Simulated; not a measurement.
# PPtPb (built on the sites of a database entry of SrSbPt): phonons and vibrational spectra

Wanted: vibrations and spectra of PPtPb (built on the sites of a database entry of SrSbPt); the cell is already relaxed. After the zone centre comes a 2×2×2 q mesh on a 12×12×8 k mesh.

Main program and level: unnamed code; DFT LDA, scalar-relativistic, plane waves, PAW.

The structure was built from a prototype and need not be the compound's stable phase.

### Step 1. Set-up

It takes space group P-6m2 (No. 187, hexagonal). Conventional cell: a = 3.973 Å, b = 3.973 Å, c = 4.537 Å, α = 90.00°, β = 90.00°, γ = 120.00°. Pb has 6 P at 3.23 Å and 6 Pt at 3.23 Å nearest. Nearest to P lie 3 Pt at 2.29 Å and 6 Pb at 3.23 Å. Nearest to Pt lie 3 P at 2.29 Å and 6 Pb at 3.23 Å. Farther neighbours are not listed.

### Step 2. Modes at Γ

The cell comes from relaxations at this level that are not shown. The zone centre comes first: it holds the modes that light can see, as far as symmetry allows. No field response is asked, since the mesh shows no gap.

File input.yaml:

```yaml
crystal:
  lattice:
    - [3.97258637, 0.0, 0.0]
    - [-1.986293185, 3.4403607151, 0.0]
    - [0.0, 0.0, 4.5368423136]
  atoms:
    - { symbol: Pb, position: [0.0, 0.0, 0.0] }
    - { symbol: P, position: [0.6666666667, 0.3333333333, 0.5] }
    - { symbol: Pt, position: [0.3333333333, 0.6666666667, 0.5] }
kpoints:
  mp_grid: { grid: [12, 12, 8] }
hamiltonian:
  xc: lda
scf:
  occupations: { method: methfessel_paxton, width: 0.15 }
output:
  eigenvalues: true
phonons:
  method: dfpt
```

On the command line:

```bash
dft run input.yaml --threads 8 --pin off --max-ram 14336MiB --backend cpu --events-out ev --progress --plain --runs-dir out
```

Numbers of over 12 decimals in the logs are rounded to 6 here.

Output:

```text
zone centre: on kpoints.mp_grid the ground state, and the responses unless they are solved on pairs of k-points, stand on 215 of the mesh's 1152 k-points, reduced under 4 symmetry operations, with k and −k counted as one. Each operation leaves every solved displacement unchanged or reverses it
Engine: dft, aarch64-unknown-linux-gnu
Pseudopotentials: kind: paw
Pseudopotential: Pb, paw, valence charge 14, recommended cutoff 420 eV (normal), Pb.paw
Pseudopotential: P, paw, valence charge 5, recommended cutoff 420 eV (normal), P.paw
Pseudopotential: Pt, paw, valence charge 18, recommended cutoff 420 eV (normal), Pt.paw
Functional definition: SPW92
  exchange = slater_x
  correlation = pw_c
Crystal: 3 atoms, lattice volume = 62.006 Å³
Basis set: ecut = 420 eV, 1191 PW (Γ), exchange–correlation on 54×54×64 points (8 copies of the dense FFT grid, shifted against one another)
Bands: 23, of which v1, the nominal top of the filled ones, is band 19 counted from 1 (18 counted from 0)
Symmetry: 12 space group operations
k-points: 215 of 1152 (irreducible under 4 space group operations, time reversal used)
Non-local potential: Pb, projectors of the file, l = 0: 2, l = 1: 2, l = 2: 2, l = 3: 2
Non-local potential: P, projectors of the file, l = 0: 2, l = 1: 2, l = 2: 2
Non-local potential: Pt, projectors of the file, l = 0: 3, l = 1: 2, l = 2: 2, l = 3: 1
PAW form: soft (Blöchl's): semilocal exchange-correlation on the pseudo side does not see the compensation charge
PAW frozen core: Pb, regenerated for the run's functional, and the local potential with it (the file was generated under x = pbe(κ = 0.804, μ = 0.219515), c = pbe(β = 0.066725))
PAW frozen core: P, regenerated for the run's functional, and the local potential with it (the file was generated under x = pbe(κ = 0.804, μ = 0.219515), c = pbe(β = 0.066725))
PAW frozen core: Pt, regenerated for the run's functional, and the local potential with it (the file was generated under x = pbe(κ = 0.804, μ = 0.219515), c = pbe(β = 0.066725))
PAW one-centre angular grid: Pb, 590 points (default); XC on 64 Gauss nodes
PAW one-centre angular grid: P, 110 points (default); XC on 64 Gauss nodes
PAW one-centre angular grid: Pt, 590 points (default); XC on 64 Gauss nodes
Initial density: superposition of atomic densities (neutral atoms: chi_scale 0, normalization atom), corrected by the library's trained network
Initial wavefunctions: pseudopotential atomic-orbital guess
Functional: x = slater, c = lda
SCF iter   1: F=—  HF=-24574.140237 eV  |F-HF|=—  |Δ(HF+E_count)|=         —  Δρ=6.48e-3  dr2=1.62e-2  ethr=1.77e-3  ⟨swp⟩=6.3  Hψ=23595  notcnv=0
preconditioner: auto → Kerker (q_TF=auto, 2.503 Å⁻¹)  [metal: Δε(μ)=0.040 eV  Ē_g=12.220 eV  σ=0.150 eV  W_gap=0.22  n_scr=20 (ndim 8)  ℏωp=25.4 eV  f_vac=0.000  D(μ)=1.76/eV (n_scr^D=8)]
SCF iter   2: F=—  HF=-24574.137596 eV  |F-HF|=—  |Δ(HF+E_count)|=   2.64e-3  S|Δr|=    0.00e0  Δρ=3.48e-3  dr2=4.79e-3  ethr=4.38e-5  ⟨swp⟩=2.1  Hψ=8329  notcnv=0  defer=1
SCF iter   3: F=—  HF=-24574.136081 eV  |F-HF|=—  |Δ(HF+E_count)|=   1.51e-3  S|Δr|=    0.00e0  Δρ=6.72e-4  dr2=4.91e-4  ethr=1.29e-5  ⟨swp⟩=2.0  Hψ=6348  notcnv=0  defer=1
SCF iter   4: F=—  HF=-24574.135998 eV  |F-HF|=—  |Δ(HF+E_count)|=   8.31e-5  S|Δr|=    0.00e0  Δρ=3.04e-4  dr2=8.31e-5  ethr=1.33e-6  ⟨swp⟩=2.2  Hψ=6384  notcnv=0  defer=1
SCF iter   5: F=—  HF=-24574.135980 eV  |F-HF|=—  |Δ(HF+E_count)|=   1.71e-5  S|Δr|=    0.00e0  Δρ=7.86e-5  dr2=7.93e-6  ethr=2.25e-7  ⟨swp⟩=2.1  Hψ=6721  notcnv=0  defer=1
SCF iter   6: F=—  HF=-24574.135979 eV  |F-HF|=—  |Δ(HF+E_count)|=   1.66e-6  S|Δr|=    0.00e0  Δρ=2.58e-5  dr2=6.33e-7  ethr=2.14e-8  ⟨swp⟩=2.4  Hψ=7080  notcnv=0  defer=1
SCF iter   7: F=—  HF=-24574.135979 eV  |F-HF|=—  |Δ(HF+E_count)|=   5.40e-8  S|Δr|=    0.00e0  Δρ=5.81e-6  dr2=2.94e-8  ethr=1.71e-9  ⟨swp⟩=2.5  Hψ=7337  notcnv=0  defer=1
SCF iter   8: F=—  HF=-24574.135979 eV  |F-HF|=—  |Δ(HF+E_count)|=  2.55e-10  S|Δr|=    0.00e0  Δρ=1.26e-6  dr2=1.01e-9  ethr=7.95e-11  ⟨swp⟩=2.1  Hψ=6892  notcnv=0  defer=1
SCF iter   9: F=—  HF=-24574.135979 eV  |F-HF|=—  |Δ(HF+E_count)|=  4.73e-11  S|Δr|=    0.00e0  Δρ=2.54e-7  dr2=7.41e-11  ethr=2.74e-12  ⟨swp⟩=2.6  Hψ=7813  notcnv=0  defer=1
SCF iter  10: F=-24574.135979 eV  HF=-24574.135979 eV  |F-HF|=7.28e-12  |Δ(HF+E_count)|=    0.00e0  S|Δr|=    0.00e0  Δρ=7.74e-8  dr2=4.56e-12  ethr=1.00e-12  ⟨swp⟩=9.0  Hψ=25434  notcnv=0
SCF 1 converged in 10 iterations: F = -24574.135979 eV  dr2 = 4.56e-12
  greatest PAW one-centre occupation: 1.000 electrons in one spin orbital (limit 2), on the Pt atom at site 2 (counted from 0), in its partial waves of l = 0
DFPT response loops at Γ: preconditioner auto → Kerker (q_TF=auto, 2.503 Å⁻¹) (partly filled bands, converged f_vac=0.000); β = 1.00, the filter's whole step (`scf.mixing.beta` (0.50) is not read by the response loops under this deck's `scf.mixing.preconditioner`; to damp them name `kerker` or `kerker_dos`, under which they read `scf.mixing.beta`, and type it under 1.00, their step now; both keys bind the ground state too); Broyden in place of MSR1
SCF converged after 10 iterations
Stability not checked: this state was not tested for a lower state beside it, because cold or Methfessel-Paxton smearing, or corrected tetrahedra, fill the levels in a way that the test cannot read (fill_not_monotonic; see scf.lower_state_search)
Free energy (F): -24574.135979 eV
Harris-Foulkes:  -24574.135979 eV  (|F-HF|=7.28e-12)
Internal energy: -24574.133580 eV  (E = F + TS)
E sigma→0 (E₀):  -24574.135379 eV
Entropy (-TS):   -0.002398 eV (-0.799 meV/atom)
Fermi energy:    13.031550 eV
--- Per-component energies (eV) ---
  E_band       = -292.539418
  E_kinetic    = 1001.613821
  E_local      = -3347.702545  (includes V_loc(G=0)·N_el)
  E_nonlocal   = 594.910307
  E_hartree    = 1298.281783
  E_xc         = -543.205626
  E_vxc        = -500.255056  (∫ρ·V_xc dr)
  E_paw        = -19818.775324  (= ΣΔE_a)
  E_vpaw       = -637.669761  (= ΣTr[D̂ρ^β])
  E_aug_tail   = 0.000226  (compensation charges beyond the density's cutoff)
  E_ewald      = -3759.759730
  E_core_change = 0.503507  (= ΣΔE_core)
  E_smearing   = -0.002398  (= −TS)
  E_closure    = 0.000000  (closes the sum)
  Σ components = -24574.135979   (vs F -24574.135979, Δ=0.00e0)
--- Band table (eV; the first three rows and the last of 215) ---
  k-point 0: bands = [... 15 lower, 9.8787, 11.1035, 15.5257, 15.5257, 15.6371, 16.6106, 16.6106, 18.0160]
  k-point 1: bands = [... 15 lower, 9.8596, 11.3165, 15.5849, 15.5849, 15.6292, 16.6093, 16.6093, 17.8510]
  k-point 2: bands = [... 15 lower, 9.8137, 11.8853, 15.2920, 15.7294, 15.7294, 16.6054, 16.6054, 17.9978]
  k-point 214: bands = [... 15 lower, 10.0374, 10.5584, 11.3835, 11.4966, 13.3766, 17.1952, 18.0749, 19.0069]
--- Phonons (Γ-DFPT): 6 representative perturbations + reference, on 215 of 1152 k-points (Σ response iterations 18) ---
  k mesh reduced under 4 symmetry operations, with k and −k counted as one. Each operation leaves every solved displacement unchanged or reverses it
  ASR residual: 1.081e-4 → 0.000e0 eV/Å²; symmetrization residual: 1.200e-5 eV/Å²
  ASR residual per site (eV/Å²): 3.02e-5 1.23e-5 1.08e-4
  Γ frequencies (cm⁻¹): 0.00 0.00 0.00 19.58 53.11 53.11 167.88 346.39 346.39
  non-analytic LO–TO correction: not included (Born effective charges unavailable; polar crystals: no LO–TO splitting at Γ)
```

Wall time 26 s (8 threads of Arm Neoverse V2, shared host); peak memory 1.1 GiB.

Numbers from this step:

```yaml
volume_per_atom: 20.67 Å³
gap_on_the_k_mesh: 0 eV
sum_rule_residual_before_enforcement: 1.08e-4 eV/Å²
point_group: -6m2
highest_optical_mode_at_the_zone_centre_no_lo_to_term: 346.4 cm⁻¹
lowest_optical_zone_centre_mode: 19.58 cm⁻¹
```

Patterns of degenerate modes are one choice out of their space. The modes at Γ (shares of kinetic energy by element, %):

```tsv
mode	frequency (cm⁻¹)	symmetry	Pb %	P %	Pt %
1	0.0	acoustic	48	7	45
2	0.0	acoustic	48	7	45
3	0.0	acoustic	48	7	45
4	19.6	A2''	43	3	55
5	53.1	E'	52	6	42
6	53.1	E'	52	6	42
7	167.9	A2''	10	90	0
8	346.4	E'	0	87	13
9	346.4	E'	0	87	13
```

Displacements in mode 4 (19.6 cm⁻¹), the largest set to 1:
```
Pb1  0.00  0.00 -0.86
P2   0.00  0.00 -0.57
Pt3  0.00  0.00  1.00
```

Displacements in mode 8 (346.4 cm⁻¹), the largest set to 1:
```
Pb1  0.00  0.00  0.00
P2   0.00  1.00  0.00
Pt3  0.00 -0.15  0.00
```

Before it was imposed, the acoustic sum rule was missed by 1.1e-4 eV/Å². Small misses are needed for a sound result but don't prove that mesh and cutoff are converged. The lowest optical mode is real, 19.6 cm⁻¹.

### Step 3. Response at finite wavevector

Stability and thermal properties need the whole zone. Linear response on a 2×2×2 q mesh gives force constants as far as a supercell of that size would.

Changes to input.yaml since step 2:

```diff
@@ -19 +19,9 @@
   method: dfpt
+  qmesh: [2, 2, 2]
+  temperatures: { t_max: 1000, t_step: 50 }
+  qpath:
+    path:
+      - [[0.0, 0.0, 0.0], [0.5, 0.0, 0.0], [0.33333333, 0.33333333, 0.0], [0.0, 0.0, 0.0], [0.0, 0.0, 0.5], [0.5, 0.0, 0.5], [0.33333333, 0.33333333, 0.5], [0.0, 0.0, 0.5]]
+      - [[0.5, 0.0, 0.5], [0.5, 0.0, 0.0]]
+      - [[0.33333333, 0.33333333, 0.5], [0.33333333, 0.33333333, 0.0]]
+    npoints: 10
```

Output:

```text
[...]
Crystal: 3 atoms, lattice volume = 62.006 Å³
Basis set: ecut = 420 eV, 1191 PW (Γ), exchange–correlation on 54×54×64 points (8 copies of the dense FFT grid, shifted against one another)
Bands: 23, of which v1, the nominal top of the filled ones, is band 19 counted from 1 (18 counted from 0)
Symmetry: 12 space group operations
k-points: 95 of 1152 (time reversal used)
[...]
SCF iter   1: F=—  HF=-24574.140270 eV  |F-HF|=—  |Δ(HF+E_count)|=         —  Δρ=6.48e-3  dr2=1.62e-2  ethr=1.77e-3  ⟨swp⟩=6.4  Hψ=10405  notcnv=0
[...]
SCF iter  10: F=-24574.135979 eV  HF=-24574.135979 eV  |F-HF|=7.28e-12  |Δ(HF+E_count)|=  7.28e-12  S|Δr|=    0.00e0  Δρ=7.84e-8  dr2=4.69e-12  ethr=1.00e-12  ⟨swp⟩=9.1  Hψ=11223  notcnv=0
SCF 1 converged in 10 iterations: F = -24574.135979 eV  dr2 = 4.69e-12
[...]
phonons: the bands overlap, so this run is a metal and interpolates without the dipole-dipole term. If the crystal is really an insulator or semiconductor, its LO-TO splitting is missing
NSCF: frozen V_eff on 95 k-points
WARN: eigensolver did not converge (k=4): 1 band(s) unlocked after 20 sweeps at ethr=1.39e-12 eV (storage-precision floor; scheduled 1.00e-12 eV) (lowest unlocked band 22, counted from 0; max residual 4.12e-6 eV among the unlocked bands, 4.12e-6 eV over every band; other slots of this pass that fall short are told together in one closing line; warning suppressed until the next SCF loop or pass starts)
[...]
DFPT response loops at q = (0, 0, 0) (fractional): preconditioner auto → Kerker (q_TF=auto, 2.503 Å⁻¹) (partly filled bands, converged f_vac=0.000); β = 1.00, the filter's whole step (`scf.mixing.beta` (0.50) is not read by the response loops under this deck's `scf.mixing.preconditioner`; to damp them name `kerker` or `kerker_dos`, under which they read `scf.mixing.beta`, and type it under 1.00, their step now; both keys bind the ground state too); Broyden in place of MSR1
[...]
SCF converged after 10 iterations
[...]
Free energy (F): -24574.135979 eV
[...]
Internal energy: -24574.133580 eV  (E = F + TS)
E sigma→0 (E₀):  -24574.135379 eV
Entropy (-TS):   -0.002398 eV (-0.799 meV/atom)
Fermi energy:    13.031550 eV
[...]
--- Band table (eV; the first three rows and the last of 95) ---
  k-point 0: bands = [... 15 lower, 9.8787, 11.1035, 15.5257, 15.5257, 15.6371, 16.6106, 16.6106, 18.0160]
  k-point 1: bands = [... 15 lower, 9.8596, 11.3165, 15.5849, 15.5849, 15.6292, 16.6093, 16.6093, 17.8510]
  k-point 2: bands = [... 15 lower, 9.8137, 11.8853, 15.2920, 15.7294, 15.7294, 16.6054, 16.6054, 17.9978]
  k-point 94: bands = [... 15 lower, 10.5118, 10.6041, 10.8818, 11.0544, 12.6125, 17.4001, 18.8179, 19.2129]
--- Phonons (Γ-DFPT): 6 representative perturbations + reference (Σ response iterations 18) ---
  ASR residual: 1.033e-4 → 0.000e0 eV/Å²; symmetrization residual: 1.073e-5 eV/Å²
  ASR residual per site (eV/Å²): 3.10e-5 1.41e-5 1.03e-4
  Γ frequencies (cm⁻¹): 0.00 0.00 0.00 19.58 53.11 53.11 167.88 346.39 346.39
--- Phonons (arbitrary-q DFPT): 4 irreducible q on the 2×2×2 mesh ---
  q = [0.0000, 0.0000, 0.0000] (star 1, of the zone-centre solve; hermiticity 1.79e-6, symmetrization 1.56e-12): -0.00 0.00 0.00 19.58 53.11 53.11 167.88 346.39 346.39
  q = [0.0000, 0.0000, -0.5000] (star 1, 6 solved perturbations in 930 linear systems a pass and spin channel, the states on 215 of 1152 k-point pairs; hermiticity 9.08e-7, symmetrization 3.44e-8): 38.46 38.46 56.67 56.67 67.30 71.40 151.91 358.23 358.23
  q = [0.0000, -0.5000, 0.0000] (star 3, 9 solved perturbations on 215 of 1152 k-point pairs; hermiticity 7.20e-7, symmetrization 2.48e-14): -37.26 46.07 47.03 48.38 60.14 124.80 128.17 351.76 361.56
[...]
sum rule: each row above includes the acoustic sum rule's correction from the zone centre's row sums; it moved no ω² by more than (0.38 cm⁻¹)²
  mesh force constants: q→R imaginary residual 1.69e-17; ASR residual 1.033e-4 → 0.000e0 eV/Å²; symmetrization residual 1.243e-14 eV/Å²
  interpolated dispersion: 93 rows × 9 modes
  density of states and harmonic sums: on the 18×18×14 q-mesh, interpolated from the force constants of a 2×2×2 supercell (no non-analytic term)
  largest difference from the sums on the solved wave vectors: F 1.19e-1 eV, S 1.73e-4 and C_V 5.38e-5 eV/K
  zero-point energy: 0.072721 eV/cell   skipped modes (ω ≤ 0): 43, of them read as no rigid motion or as one in doubt: 40 (1.263e-1 modes/cell left out, lowest -37.26 cm⁻¹)   left out of the sums: 1.41e-2 of the cell's modes: C_V's classical limit lies that fraction below 3 k_B per atom; for a crystal, a wire or a layer, F and S can be off by more, and a phonons.interpolated_qmesh denser along its periods is the remedy for the sampling
```

It took 92 s on 8 threads; peak memory 1.1 GiB.

This step gave:

```
sum-rule residual before enforcement                    : 1.03e-4 eV/Å²
lowest frequency on the path                            : -37.26 cm⁻¹
highest frequency on the path or at a solved wavevector : 366.4 cm⁻¹
lowest mode on the q mesh (acoustic modes at Γ apart)   : -37.26 cm⁻¹
```

Frequencies (cm⁻¹) solved at each irreducible wavevector; negative means imaginary. Frequencies by wavevector, by row:

```tsv
q in reciprocal lattice units	star	mode 1	mode 2	mode 3	mode 4	mode 5	mode 6	mode 7	mode 8	mode 9
0 0 0	1	0	0	0	19.6	53.1	53.1	167.9	346.4	346.4
0 0 -0.5	1	38.5	38.5	56.7	56.7	67.3	71.4	151.9	358.2	358.2
0 -0.5 0	3	-37.3	46.1	47	48.4	60.1	124.8	128.2	351.8	361.6
0 -0.5 -0.5	3	11.7	14.6	47.7	47.9	59.9	127.7	147.3	351.1	351.5
```

(Part 1 of 2 ends here.)

[Logs are printed without paths, hosts, clocks, repeated set-up lines and the standing remarks that a program may print on its own settings, such as how far it seeks lower states.]

[Hosts, paths, dates, database ids (printed as entryN), source tags and the programs' standing remarks are cut or masked in the printed files.]
